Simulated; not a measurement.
**Deformation potentials of BaZnPF (P4/nmm) by GW**

Does the cheap functional get the change of gap under strain right for BaZnPF (P4/nmm)?

Method: a semilocal functional, HSE06 and G0W0, plane waves, PAW.

### Step 1. Starting point

It takes space group P4/nmm (No. 129, tetragonal). The conventional cell has a = 4.156 Å, b = 4.156 Å, c = 9.457 Å, α = 90.00°, β = 90.00°, γ = 90.00°. Nearest to Ba lie 4 F at 2.62 Å and 4 P at 3.41 Å. Zn has 4 P at 2.51 Å nearest. Nearest to P lie 4 Zn at 2.51 Å and 4 Ba at 3.41 Å. Nearest to F lie 4 Ba at 2.62 Å. Farther neighbours and most contacts between anions are not listed.

The start is a cell from the Crystallography Open Database. Spin-orbit coupling is left out unless a step names it.

### Step 2. Unstrained: relaxing the ions

A relaxation at this level of theory: leftover forces would pass straight into the levels.

This step: DFT, PBE, plane waves, PAW; PAW set soft_1.

File input.yaml:

```yaml
crystal:
  lattice:
    - [4.15634, 0.0, 0.0]
    - [0.0, 4.15634, 0.0]
    - [0.0, 0.0, 9.45743]
  atoms:
    - { symbol: Ba, position: [0.5, 0.0, 0.33177] }
    - { symbol: Ba, position: [0.0, 0.5, 0.66823] }
    - { symbol: Zn, position: [0.5, 0.5, 0.0] }
    - { symbol: Zn, position: [0.0, 0.0, 0.0] }
    - { symbol: P, position: [0.0, 0.5, 0.1491] }
    - { symbol: P, position: [0.5, 0.0, 0.8509] }
    - { symbol: F, position: [0.5, 0.5, 0.5] }
    - { symbol: F, position: [0.0, 0.0, 0.5] }
kpoints:
  mp_grid: { grid: [6, 6, 2] }
hamiltonian:
  xc: pbe
  pseudopotentials: { kind: paw, paw: { folder: soft_1 } }
scf:
  occupations: { method: fermi_dirac, width: 0.02 }
relax:
  f_tol: 0.01
```

On the command line:

```
$ dft run input.yaml --threads 4 --pin off --max-ram 138240MiB --backend cuda --events-out ev --progress --plain --runs-dir out --devices 1 --max-vram 26GiB
```

Numbers of over 12 decimals in the logs are rounded to 6 here.

Output:

```text
GPUs: using 1 of 1 available (devices: 1).
Engine: dft, x86_64-unknown-linux-gnu
Pseudopotentials: kind: paw
Pseudopotential: Ba, paw, valence charge 10, recommended cutoff 420 eV (normal), soft_1/Ba.paw
Pseudopotential: Zn, paw, valence charge 12, recommended cutoff 420 eV (normal), soft_1/Zn.paw
Pseudopotential: P, paw, valence charge 5, recommended cutoff 420 eV (normal), soft_1/P.paw
Pseudopotential: F, paw, valence charge 7, recommended cutoff 420 eV (normal), soft_1/F.paw
Functional definition: PBE
  parameter kappa = 0.804
  parameter beta = 0.066725
  exchange = pbe_x(kappa = kappa, mu = beta*pi^2/3)
  correlation = pbe_c(beta = beta)
device memory: the entry about to start is reckoned to put 1.8 GiB on a device that reports 59.0 GiB free (of which the cap on the GPU budget leaves the run 26.0 GiB)
GPU FFT provider: cuFFT
GPU libraries: cuBLAS 13.8.2, cuFFT 12.4.0, cuSOLVER 12.3.4
Crystal: 8 atoms, lattice volume = 163.379 Å³
Basis set: ecut = 420 eV, 3159 PW (Γ), exchange–correlation on 60×60×128 points (8 copies of the dense FFT grid, shifted against one another)
Bands: 42, of which v1, the nominal top of the filled ones, is band 34 counted from 1 (33 counted from 0)
Symmetry: 16 space group operations
Space group: P4/nmm (ITA 129), of the structure as read, at distance tolerance 5.5e-5 Å
k-points: 20 of 72
Non-local potential: Ba, projectors of the file, l = 0: 3, l = 1: 2, l = 2: 2, l = 3: 2
Non-local potential: Zn, projectors of the file, l = 0: 2, l = 1: 2, l = 2: 3, l = 3: 1
Non-local potential: P, projectors of the file, l = 0: 2, l = 1: 2, l = 2: 1
Non-local potential: F, projectors of the file, l = 0: 2, l = 1: 2, l = 2: 1
PAW form: soft (Blöchl's): semilocal exchange-correlation on the pseudo side does not see the compensation charge
PAW one-centre angular grid: Ba, 194 points (default); XC on 64 Gauss nodes
PAW one-centre angular grid: Zn, 590 points (default); XC on 64 Gauss nodes
PAW one-centre angular grid: P, 110 points (default); XC on 64 Gauss nodes
PAW one-centre angular grid: F, 110 points (default); XC on 64 Gauss nodes
Initial density: superposition of atomic densities (chi_scale 0.1, normalization cell, long waves 94 % of neutral atoms (reshape's long-wave potential 1.94 eV rms, cloud 3.22 Å wide))
Initial wavefunctions: pseudopotential atomic-orbital guess
GPU buffer pool allocated for 57600 grid points (all kernels)
GPU transforms: local potential and band sums: pruned to the plane-wave sphere, on 27×27×64
Functional: x = pbe(κ = 0.804, μ = 0.219515), c = pbe(β = 0.066725)
SCF iter   1: F=—  HF=-21730.518423 eV  |F-HF|=—  |Δ(HF+E_count)|=         —  Δρ=4.97e-1  dr2=1.14e3  ethr=3.10e-3  ⟨swp⟩=13.6  Hψ=5442  notcnv=0
[...]
SCF iter  10: F=—  HF=-21675.237864 eV  |F-HF|=—  |Δ(HF+E_count)|=   1.42e-3  Δρ=2.08e-4  dr2=5.51e-5  ethr=9.18e-6  ⟨swp⟩=3.9  Hψ=1645  notcnv=0  defer=40
SCF iter  11: F=—  HF=-21675.237965 eV  |F-HF|=—  |Δ(HF+E_count)|=   1.01e-4  Δρ=3.72e-5  dr2=6.66e-6  ethr=8.11e-8  ⟨swp⟩=2.8  Hψ=1476  notcnv=0  defer=40
SCF iter  12: F=-21675.237966 eV  HF=-21675.237966 eV  |F-HF|=7.82e-8  |Δ(HF+E_count)|=   1.40e-6  Δρ=1.41e-5  dr2=3.56e-7  ethr=3.68e-9  ⟨swp⟩=5.0  Hψ=2988  notcnv=0
SCF 1 converged in 12 iterations: F = -21675.237966 eV  dr2 = 3.56e-7
[...]
relax step   1: F+E_penalty+E_count = -21675.23796649 eV  Δ(F+E_penalty+E_count) = +0.000e0 eV  max|allowed force component| = 1.443e-1 eV/Å  Δτ_max = 0.0000 Å  (12 SCF iters, dr2 threshold 2.50e-6 eV, accepted)
[...]
relax step   2: F+E_penalty+E_count = -21675.20930628 eV  Δ(F+E_penalty+E_count) = +2.866e-2 eV  max|allowed force component| = 5.574e-1 eV/Å  Δτ_max = 0.0679 Å  (7 SCF iters, dr2 threshold 1.30e-6 eV, rejected (line search))
[...]
relax step   3: F+E_penalty+E_count = -21675.23999010 eV  Δ(F+E_penalty+E_count) = -2.024e-3 eV  max|allowed force component| = 8.291e-3 eV/Å  Δτ_max = 0.0129 Å  (8 SCF iters, accepted)
SCF converged after 8 iterations
Free energy (F): -21675.239990 eV
Harris-Foulkes:  -21675.239990 eV  (|F-HF|=9.53e-10)
Internal energy: -21675.239990 eV  (E = F + TS)
E sigma→0 (E₀):  -21675.239990 eV
Entropy (-TS):   -0.000001 eV (-0.000 meV/atom)
Fermi energy:    8.676305 eV
--- Per-component energies (eV) ---
  E_band       = -38.987541
  E_kinetic    = 1147.166604
  E_local      = -6442.590980  (includes V_loc(G=0)·N_el)
  E_nonlocal   = 2063.653070
  E_hartree    = 2478.339398
  E_xc         = -855.464765
  E_vxc        = -681.008967  (∫ρ·V_xc dr)
  E_paw        = -15711.129807  (= ΣΔE_a)
  E_vpaw       = -1082.879097  (= ΣTr[D̂ρ^β])
  E_aug_tail   = 0.000848  (compensation charges beyond the density's cutoff)
  E_ewald      = -4355.214357
  E_smearing   = -0.000001  (= −TS)
  E_closure    = -0.000000  (closes the sum)
  Σ components = -21675.239990   (vs F -21675.239990, Δ=0.00e0)
--- Forces (eV/Å), atoms counted from 1 ---
  atom   1  Ba    -0.00000000    -0.00000000    -0.00829115
  atom   2  Ba    -0.00000000    -0.00000000     0.00829115
  atom   3  Zn     0.00000000     0.00000000     0.00000000
  atom   4  Zn     0.00000000     0.00000000     0.00000000
  atom   5  P      0.00000000     0.00000000     0.00421255
  atom   6  P      0.00000000     0.00000000    -0.00421255
  atom   7  F     -0.00000000    -0.00000000    -0.00000000
  atom   8  F     -0.00000000    -0.00000000     0.00000000
  max |Σ_I F_I| component: 1.73e-18 eV/Å
--- Relaxed structure (3 steps of the walk, 2 accepted, 0 SCFs on fresh bases) ---
  F+E_penalty+E_count = -21675.23999010 eV   max|allowed force component| = 8.291e-3 eV/Å
  atoms:
    - { symbol: Ba, position: [0.5, 0, 0.330411] }
    - { symbol: Ba, position: [0, 0.5, 0.669589] }
    - { symbol: Zn, position: [0.5, 0.5, 0.0] }
    - { symbol: Zn, position: [0, 0, 0.0] }
    - { symbol: P, position: [0, 0.5, 0.149256] }
    - { symbol: P, position: [0.5, 0, 0.850744] }
    - { symbol: F, position: [0.5, 0.5, 0.5] }
    - { symbol: F, position: [0, 0, 0.5] }
```

Wall time 6.7 s (1 × NVIDIA H100 80GB HBM3 (shared by 3 runs) with 4 threads of AMD EPYC 7R13 (Zen 3), shared host); peak memory 0.98 GiB; 6.8 s of CPU time.

The steps of the relaxation:

| step | energy less that of the first step (eV) | largest force component (eV/Å) |
| --- | --- | --- |
| 1 | 0.0000 | 0.1443 |
| 2 | 0.0287 | 0.5574 |
| 3 | -0.0020 | 0.0083 |

Relaxation step 2 was tried and not accepted.

Forces are held to the 16 operations that the run works with; a distortion that breaks them can't arise in this run.

The atoms that moved most (Å):

| atom | dx | dy | dz | length |
| --- | --- | --- | --- | --- |
| Ba1 | 0.000 | 0.000 | -0.013 | 0.013 |
| Ba2 | 0.000 | 0.000 | 0.013 | 0.013 |

### Step 3. Unstrained: PBE

File input.yaml:

```yaml
crystal:
  lattice:
    - [4.15634, 0.0, 0.0]
    - [0.0, 4.15634, 0.0]
    - [0.0, 0.0, 9.45743]
  atoms:
    - { symbol: Ba, position: [0.5, 0.0, 0.3304112316] }
    - { symbol: Ba, position: [0.0, 0.5, 0.6695887684] }
    - { symbol: Zn, position: [0.5, 0.5, 0.0] }
    - { symbol: Zn, position: [0.0, 0.0, 0.0] }
    - { symbol: P, position: [0.0, 0.5, 0.1492557391] }
    - { symbol: P, position: [0.5, 0.0, 0.8507442609] }
    - { symbol: F, position: [0.5, 0.5, 0.5] }
    - { symbol: F, position: [0.0, 0.0, 0.5] }
kpoints:
  mp_grid: { grid: [6, 6, 4] }
  band_path:
    path:
      - [0.0, 0.0, 0.0]
      - [0.0, 0.5, 0.0]
      - [0.5, 0.5, 0.0]
      - [0.0, 0.0, 0.5]
      - [0.0, 0.5, 0.5]
      - [0.5, 0.5, 0.5]
    npoints: 1
hamiltonian:
  xc: pbe
  pseudopotentials: { kind: paw, paw: { folder: soft_1 } }
scf:
  occupations: { method: fermi_dirac, width: 0.02 }
  n_extra_bands: 6
output:
  eigenvalues: true
  forces: true
  stress: true
```

Output:

```text
[...]
GPUs: using 1 of 1 available (devices: 1).
[...]
GPU FFT provider: cuFFT
GPU libraries: cuBLAS 13.8.2, cuFFT 12.4.0, cuSOLVER 12.3.4
Crystal: 8 atoms, lattice volume = 163.379 Å³
Basis set: ecut = 420 eV, 3159 PW (Γ), exchange–correlation on 60×60×128 points (8 copies of the dense FFT grid, shifted against one another)
Bands: 40, of which v1, the nominal top of the filled ones, is band 34 counted from 1 (33 counted from 0)
Symmetry: 16 space group operations
[...]
k-points: 30 of 144
[...]
GPU buffer pool allocated for 57600 grid points (all kernels)
[...]
SCF iter   1: F=—  HF=-21731.347047 eV  |F-HF|=—  |Δ(HF+E_count)|=         —  Δρ=5.00e-1  dr2=1.16e3  ethr=3.10e-3  ⟨swp⟩=13.8  Hψ=7661  notcnv=0
[...]
SCF iter  13: F=-21675.239990 eV  HF=-21675.239990 eV  |F-HF|=4.50e-9  |Δ(HF+E_count)|=   3.97e-7  Δρ=4.46e-6  dr2=3.54e-8  ethr=1.47e-10  ⟨swp⟩=14.4  Hψ=8213  notcnv=0
SCF 1 converged in 13 iterations: F = -21675.239990 eV  dr2 = 3.54e-8
[...]
concurrent solve slots: 3 of 4 are kept, ahead of what memory takes: no pass of the eigensolver takes more rounds on 3
[...]
NSCF: frozen V_eff on 6 k-points
SCF converged after 13 iterations
Free energy (F): -21675.239990 eV
[...]
Internal energy: -21675.239989 eV  (E = F + TS)
E sigma→0 (E₀):  -21675.239989 eV
Entropy (-TS):   -0.000000 eV (-0.000 meV/atom)
Fermi energy:    8.681610 eV
[...]
--- Forces (eV/Å), atoms counted from 1 ---
  atom   1  Ba    -0.00000000     0.00000000    -0.00834441
  atom   2  Ba    -0.00000000     0.00000000     0.00834441
  atom   3  Zn     0.00000000     0.00000000    -0.00000000
  atom   4  Zn    -0.00000000     0.00000000     0.00000000
  atom   5  P      0.00000000     0.00000000     0.00419110
  atom   6  P      0.00000000     0.00000000    -0.00419110
  atom   7  F      0.00000000     0.00000000     0.00000000
  atom   8  F      0.00000000     0.00000000    -0.00000000
  max |Σ_I F_I| component: 1.08e-19 eV/Å
--- Stress (GPa, compression-positive) ---
        0.781725       0.000000       0.000000
        0.000000       0.781725       0.000000
        0.000000       0.000000       0.876072
  P = ⅓ Tr σ = 0.8132 GPa (8.132 kbar)
--- Band table (eV; the first three rows and the last of 30) ---
  k-point 0: bands = [... 30 lower, 6.2662, 7.9154, 8.4490, 8.4490, 8.8786, 10.1058, 10.7433, 10.9013, ... 2 higher]
  k-point 1: bands = [... 30 lower, 6.2654, 7.7869, 8.4460, 8.4460, 8.9275, 10.1587, 10.4986, 11.1766, ... 2 higher]
  k-point 2: bands = [... 30 lower, 6.2647, 7.6610, 8.4430, 8.4430, 8.9843, 10.2343, 10.2984, 11.4730, ... 2 higher]
  k-point 29: bands = [... 30 lower, 6.0567, 6.0567, 6.0650, 6.0650, 11.1816, 11.1816, 11.7573, 11.7573, ... 2 higher]
```

Elapsed: 4.9 s, on 1 × NVIDIA H100 80GB HBM3 (shared by 3 runs) with 4 threads; peak memory 0.95 GiB; 4.5 s of CPU time.

This step gave:

- pressure: 0.8132 GPa
- gap: 0.4296 eV
- valence top at: Γ
- conduction bottom at: Γ
- least direct gap: 0.4296 eV

The gap is direct, at Γ.

### Step 4. Unstrained: G0W0

G0W0 replaces the xc potential by the self-energy, built once from these orbitals. Only a window of levels is corrected, while the sums run over the empty bands that the input names. This step takes PAW set soft_1 files.

This step: G0W0 on PBE, plane waves, PAW; PAW set soft_1.

input.yaml, the sections that differ from step 3:

```yaml
kpoints:
  mp_grid: { grid: [4, 4, 2] }
scf:
  occupations: { method: fixed }
gw:
  n_empty_bands: 614
  ecut_chi: 140
  qp_bands: [v2, c2]
  qp_kpoints: band_edges
  screening: { model: contour_deformation }
# crystal, hamiltonian: as in step 3
# output: removed
```

Output:

```text
GPUs: using 1 of 1 available (devices: 1).
[...]
GPU FFT provider: cuFFT
GPU libraries: cuBLAS 13.8.2, cuFFT 12.4.0, cuSOLVER 12.3.4
Crystal: 8 atoms, lattice volume = 163.379 Å³
Basis set: ecut = 420 eV, 3159 PW (Γ)
Bands: 42, of which v1, the nominal top of the filled ones, is band 34 counted from 1 (33 counted from 0)
Symmetry: 16 space group operations
[...]
k-points: 12 of 32
[...]
GPU buffer pool allocated for 57600 grid points (all kernels)
[...]
SCF iter   1: F=—  HF=-21730.822499 eV  |F-HF|=—  |Δ(HF+E_count)|=         —  Δρ=4.97e-1  dr2=1.14e3  ethr=3.10e-3  ⟨swp⟩=5.9  Hψ=2268  notcnv=0  defer=62
[...]
SCF iter  14: F=-21675.165778 eV  HF=-21675.165779 eV  |F-HF|=7.06e-8  |Δ(HF+E_count)|=   1.07e-7  Δρ=9.26e-6  dr2=7.75e-8  ethr=1.47e-10  ⟨swp⟩=15.8  Hψ=2773  notcnv=0
SCF 1 converged in 14 iterations: F = -21675.165778 eV  dr2 = 7.75e-8
[...]
G₀W₀ screening: q 1/12
[... further progress lines ...]
SCF converged after 14 iterations
Free energy (F): -21675.165778 eV
[...]
Internal energy: -21675.165778 eV  (E = F + TS)
E sigma→0 (E₀):  -21675.165778 eV
Fermi energy:    8.463646 eV
[...]
--- Band table (eV; the first three rows and the last of 12) ---
  k-point 0: bands = [... 30 lower, 6.2754, 7.9267, 8.4636, 8.4636, 8.8797, 10.1062, 10.7474, 10.9086, ... 4 higher]
  k-point 1: bands = [... 30 lower, 6.2739, 7.6720, 8.4578, 8.4578, 8.9851, 10.2346, 10.3022, 11.4812, ... 4 higher]
  k-point 2: bands = [... 30 lower, 6.6828, 7.2283, 7.9528, 8.2333, 9.9395, 11.0351, 11.2277, 11.9261, ... 4 higher]
  k-point 11: bands = [... 30 lower, 6.0660, 6.0660, 6.0755, 6.0755, 11.1846, 11.1846, 11.7627, 11.7627, ... 4 higher]
--- G₀W₀: contour deformation, 8 samples at zero and on the imaginary axis and 2 off it, 32 q-points, 614 empty bands' worth ---
  eigenvalues of the whole cell's RPA ε∞ on this k-mesh (on a slab, of 1 + 4πα/V) = 4.4919, 10.0528, 10.0528; static W/v taken at q = 0 is 0.116621
  gw.qp_kpoints: band_edges: 8 of 12 stored k-points solved, in 1 pass; an edge of the gap read off the rows below is read off those points alone
    valence top: of the k-points left out ik 7 came nearest to being solved in a further pass, in band 34 (counted from 1, as in the quasiparticle table): it holds the edge there only if its correction is more favourable than any solved in that band by at least 0.807 eV; those differ by 0.058 eV
    conduction bottom: of the k-points left out ik 8 came nearest to being solved in a further pass, in band 36 (counted from 1, as in the quasiparticle table): it holds the edge there only if its correction is more favourable than any solved in that band by at least 2.138 eV; those differ by 0.163 eV
    ik  band        ε_KS         Σx   Σc(E_QP)       V_xc       Z   E_QP_lin       E_QP  E_QP is
     0    33      8.4636   -18.1403     1.4711   -16.0546  0.7535     7.8433     7.8491  root
     0    34      8.4636   -18.1403     1.4711   -16.0546  0.7535     7.8433     7.8491  root
     0    35      8.8797    -9.2440    -3.5875   -13.1025  0.7817     9.1516     9.1507  root
     0    36     10.1062    -8.8001    -3.6128   -12.5279  0.7847    10.2213    10.2211  root
     1    33      8.4578   -18.1003     1.4657   -16.0196  0.7535     7.8368     7.8427  root
     1    34      8.4578   -18.1003     1.4657   -16.0196  0.7535     7.8368     7.8427  root
     1    35      8.9851    -9.6753    -3.5779   -13.5443  0.7796     9.2772     9.2761  root
     1    36     10.2346    -8.3936    -3.7344   -12.2553  0.7839    10.3623    10.3620  root
[...]
11    33      6.0755   -15.6510     2.0952   -12.8915  0.7294     5.3966     5.4112  root
    11    34      6.0755   -15.6510     2.0952   -12.8915  0.7294     5.3966     5.4112  root
    11    35     11.1846    -8.4471    -3.8335   -12.4510  0.7810    11.3555    11.3549  root
    11    36     11.1846    -8.4471    -3.8335   -12.4510  0.7810    11.3555    11.3549  root
```

The job ended after 30 s (1 × NVIDIA H100 80GB HBM3 (shared by 3 runs) with 4 threads; peak memory 2.5 GiB; 52 s of CPU time).

This step gave:

| Property | Result |
| --- | --- |
| bands summed | 648 |
| RPA ε∞ on this mesh (eigenvalues) | 4.492, 10.05, 10.05 |
| plane waves in the screening matrix | 587 |
| q-points in the mesh | 32 |
| G0W0 gap on the mesh | 1.302 eV |
| k of the valence top | 0, 0, 0 |
| k of the conduction bottom | 0, 0, 0 |
| starting gap on the mesh | 0.4160 eV |
| Z at the valence top | 0.7535 |
| Z at the conduction bottom | 0.7817 |
| least direct G0W0 gap on the computed points | 1.302 eV |

The gap on the mesh goes from 0.42 eV to 1.30 eV, a correction of +0.89 eV. Between the two edge states, bare exchange in place of the xc potential would open the gap by 5.94 eV, and correlation takes back 5.06 eV.

### Step 5. Unstrained: HSE06

HSE06 mixes in a quarter of exact exchange at short range. Exchange couples all pairs of k points, which makes a full band path dear, so levels are read on the mesh and at chosen points.

This step: DFT, HSE06, plane waves, PAW; PAW set soft_1.

Changes to input.yaml since step 4:

```diff
@@ -16,4 +16,13 @@
   mp_grid: { grid: [4, 4, 2] }
+  band_path:
+    path:
+      - [0.0, 0.0, 0.0]
+      - [0.0, 0.5, 0.0]
+      - [0.5, 0.5, 0.0]
+      - [0.0, 0.0, 0.5]
+      - [0.0, 0.5, 0.5]
+      - [0.5, 0.5, 0.5]
+    npoints: 1
 hamiltonian:
-  xc: pbe
+  xc: hse06
   pseudopotentials: { kind: paw, paw: { folder: soft_1 } }
@@ -21,7 +30,8 @@
   occupations: { method: fixed }
-gw:
-  n_empty_bands: 614
-  ecut_chi: 140
-  qp_bands: [v2, c2]
-  qp_kpoints: band_edges
-  screening: { model: contour_deformation }
+  n_extra_bands: 6
+output:
+  eigenvalues: true
+  write_density: true
+  write_potential: true
+  elf: true
+  volumetric_format: npy
```

Output:

```text
[...]
GPUs: using 1 of 1 available (devices: 1).
[...]
davidson cushion auto → on  (no smearing: the cushion is to keep the highest requested band from converging to the state above it; pin scf.eigensolver.cushion to override)
[...]
GPU FFT provider: cuFFT
GPU libraries: cuBLAS 13.8.2, cuFFT 12.4.0, cuSOLVER 12.3.4
Crystal: 8 atoms, lattice volume = 163.379 Å³
Basis set: ecut = 420 eV, 3159 PW (Γ)
Bands: 40, of which v1, the nominal top of the filled ones, is band 34 counted from 1 (33 counted from 0)
Symmetry: 16 space group operations
[...]
k-points: 12 of 32
[...]
GPU buffer pool allocated for 57600 grid points (all kernels)
[...]
SCF iter   1: F=—  HF=-21730.588727 eV  |F-HF|=—  |Δ(HF+E_count)|=         —  Δρ=4.97e-1  dr2=1.14e3  ethr=1.00e-1  ⟨swp⟩=6.8  Hψ=1811  notcnv=0
[...]
hybrid outer 2: dexx = +2.464e-6 eV, tail = 1.34e-7 eV, Δε = 6.46e-3 eV (about 2.48e-4 eV left of the loop's levels)
[...]
hybrid SCF converged: 2 outer / 11 inner (+13 warm-up), last move |dexx| = 2.46e-6 eV, tail = 1.34e-7 eV
Stability not checked: this state was not tested for a lower state beside it, because the functional holds exact exchange (a hybrid, or Hartree-Fock), whose exchange loop this test does not read (fock_operator; see scf.lower_state_search)
Free energy (F): -21685.770922 eV
Frozen-core exchange: fock
[...]
Internal energy: -21685.770922 eV  (E = F + TS)
E sigma→0 (E₀):  -21685.770922 eV
Fermi energy:    7.998847 eV
[...]
--- Band table (eV; the first three rows and the last of 12) ---
  k-point 0: bands = [... 30 lower, 5.6435, 7.4196, 7.9988, 7.9988, 9.2297, 10.2952, 11.0435, 11.3545, ... 2 higher]
  k-point 1: bands = [... 30 lower, 5.6416, 7.1792, 7.9933, 7.9933, 9.3522, 10.4434, 10.5981, 11.9546, ... 2 higher]
  k-point 2: bands = [... 30 lower, 6.0717, 6.6784, 7.4579, 7.7555, 10.2538, 11.4106, 11.6436, 12.3242, ... 2 higher]
  k-point 11: bands = [... 30 lower, 5.4113, 5.4113, 5.4204, 5.4204, 11.4473, 11.4473, 12.1995, 12.1995, ... 2 higher]
```

Run time: 22 s. Hardware: 1 × NVIDIA H100 80GB HBM3 (shared by 3 runs) with 4 threads; peak memory 1.3 GiB.

This step gave:

```yaml
gap: 1.231 eV
valence_top_at: Γ
conduction_bottom_at: Γ
least_direct_gap: 1.231 eV
exact_exchange_fraction: 0.25
```

The gap stands +0.80 eV against PBE.

(Part 1 of 4 ends here.)

[Paths, hosts, dates, memory and timing lines, banners, echoed tables and standing remarks are left out of the program output.]

[Logs are printed without paths, hosts, clocks, repeated set-up lines and the standing remarks that a program may print on its own settings, such as how far it seeks lower states.]

[Runs of the session that timed out or met a known fault of the program may be left out.]

[Cells called generated may have been cut or substituted from an entry of the Crystallography Open Database or the Materials Project.]

[Hosts, paths, dates, database ids (printed as entryN), source tags and the programs' standing remarks are cut or masked in the printed files.]
